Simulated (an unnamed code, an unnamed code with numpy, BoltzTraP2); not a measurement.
## NaCuBr2 (invented, CuAu-ordered zincblende type): Seebeck coefficient, 300 K against p-type doping, fitted and tested on a withheld row

System: NaCuBr2 (invented, CuAu-ordered zincblende type), 1 Na, 1 Cu and 2 Br in the cell, space group P-4m2. Cell as run: a = 4.297, b = 4.297, c = 6.277 Å, angles 90.0, 90.0, 90.0°, 4 atoms. From the study “NaCuBr2 (invented, CuAu-ordered zincblende type): band edges, effective masses and transport”.

Method: DFT PBE, scalar-relativistic, plane waves, PAW (unnamed code). Settings shared by all rows: cutoff 420 eV. Semilocal functionals usually give gaps that are too small, and light masses that are too light along with them. Spin–orbit coupling is left out, which can shift and split bands of the heavier elements. The structure was built on a prototype and is not known to exist; its stability against other structures was not tested.

Boltzmann transport in rigid bands with a constant relaxation time, without phonon drag. Mean of the diagonal.

Results; the value marked ? is withheld:

| p-type doping (cm⁻³) | Seebeck coefficient, 300 K (μV/K) |
| --- | --- |
| 1.000e17 | 976.5 |
| 1.000e18 | ? |
| 3.000e18 | 683.4 |
| 1.000e19 | 579.7 |
| 3.000e19 | 485.2 |
| 1.000e20 | 382.1 |
| 3.000e20 | 289.5 |
| 1.000e21 | 193.3 |

Choose a law, fit it, and give the withheld Seebeck coefficient, 300 K (p-type doping = 1.000e18 cm⁻³).

**Law.** For a non-degenerate semiconductor the Seebeck coefficient moves by (k/e) ln 10 = 198 μV/K for each decade of carriers, a straight line in log10 n. Only rows with |S| over 200 μV/K (a picked bound, near the onset of degeneracy) and past any maximum of |S| are used. In symbols, S = c0 + c1 log10 n, with Seebeck coefficient, 300 K in μV/K.

**Fit.** Least squares on 6 rows: the means are 19.0718 for log10 n and 566.067 for the value; the sums about the means are Sxx = 7.65163 and Sxy = -1513.26. So c1 = Sxy/Sxx = -197.77 and c0 = 566.067 − c1 × 19.0718 = 4337.9.

| p-type doping (cm⁻³) | log10 n | computed | fit | computed − fit |
| --- | --- | --- | --- | --- |
| 1.000e17 | 17 | 976.5 | 975.81 | 0.69 |
| 3.000e18 | 18.477 | 683.4 | 683.70 | -0.30 |
| 1.000e19 | 19 | 579.7 | 580.27 | -0.57 |
| 3.000e19 | 19.477 | 485.2 | 485.93 | -0.73 |
| 1.000e20 | 20 | 382.1 | 382.50 | -0.40 |
| 3.000e20 | 20.477 | 289.5 | 288.16 | 1.34 |

The slope is -198 μV/K a decade, 100 % of the non-degenerate 198.

**Prediction.** At p-type doping = 1.000e18 cm⁻³, log10 n = 18, so the law predicts 778.04 μV/K. The computed value is 778.0 μV/K, within one unit of its last digit of the prediction. The row lies between fitted rows, so this is an interpolation. The miss is of the size of the rounding of the printed values.

Wall times in the study that this comes from, which may hold more runs than are used here (unnamed code, PBE, NaCuBr2, 4 atoms, cutoff 420 eV), all on 2 threads of Arm Neoverse V2, shared host:

| run | k-mesh | dense mesh | runs | wall time |
| --- | --- | --- | --- | --- |
| SCF | 4×4×4 | – | 1 | 1.9 s |
| cell relaxation | 4×4×4 | – | 1 | 12 s |
| cell relaxation | 6×6×6 | – | 2 | 17 to 24 s each |
| SCF, dense-mesh levels and bands, from a saved state | 6×6×6 | 14×14×10 | 1 | 35 s |
| SCF and states at listed k-points, from a saved state | 6×6×6 | – | 1 | 26 s |

[Hosts, paths, dates, database ids (printed as entryN), source tags and the programs' standing remarks are cut or masked in the printed files.]
